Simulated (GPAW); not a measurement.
Computed results, one entry a study.

```xyz
3
Lattice="2.799 0.000 0.000 -1.399 2.424 0.000 0.000 0.000 15.937" Properties=species:S:1:pos:R:3 subject="1T-NiO2 monolayer: work function by functional and basis" method="GPAW, PAW setups; slab in vacuum (and 2 further levels or steps)" program="GPAW 26.7.0" settings_of_one_run="mode pw, cutoff 500 eV, PBE, k mesh (12, 12), fermi-dirac smearing, smearing width 0.05 eV, nbands 160, dipole on, probe 4.8 Å, vac 7 Å" cost="9 runs, 5.6 min in all on 1 thread of Arm Neoverse V2, shared host (the runs of this entry)" notes="This run has no spin polarisation, although Ni can carry a moment. Work functions of a gapped slab move with the place of the Fermi level in the gap; over the runs without a planted fault the highest filled level on the mesh lies 8.03 (revPBE) to 8.87 eV (vdW-DF2) under the upper vacuum level. The runs had no spin polarisation, so a magnetic state, which thin layers of d-metal atoms can have, wasn’t tested. The layer’s cell and atoms come from the relaxation; spin-orbit coupling and temperature are left out." work_function_upper_and_lower_face_fermi_level_placed_in_the_gap_by_the_smearing="7.465 and 7.474 eV" ionisation_energy_from_the_upper_face_highest_filled_level_on_the_mesh="8.16 eV" electron_affinity_from_the_upper_face_lowest_empty_kohn_sham_level_on_the_mesh="6.80 eV" dipole_along_the_normal="3.9e-4 e Å, near the numerical noise"
O     1.399    0.808    7.000
Ni    0.000    0.000    7.969
O     0.000    1.616    8.937
```

[Logs are printed without paths, hosts, clocks, repeated set-up lines and the standing remarks that a program may print on its own settings, such as how far it seeks lower states.]

[Hosts, paths, dates, database ids (printed as entryN), source tags and the programs' standing remarks are cut or masked in the printed files.]
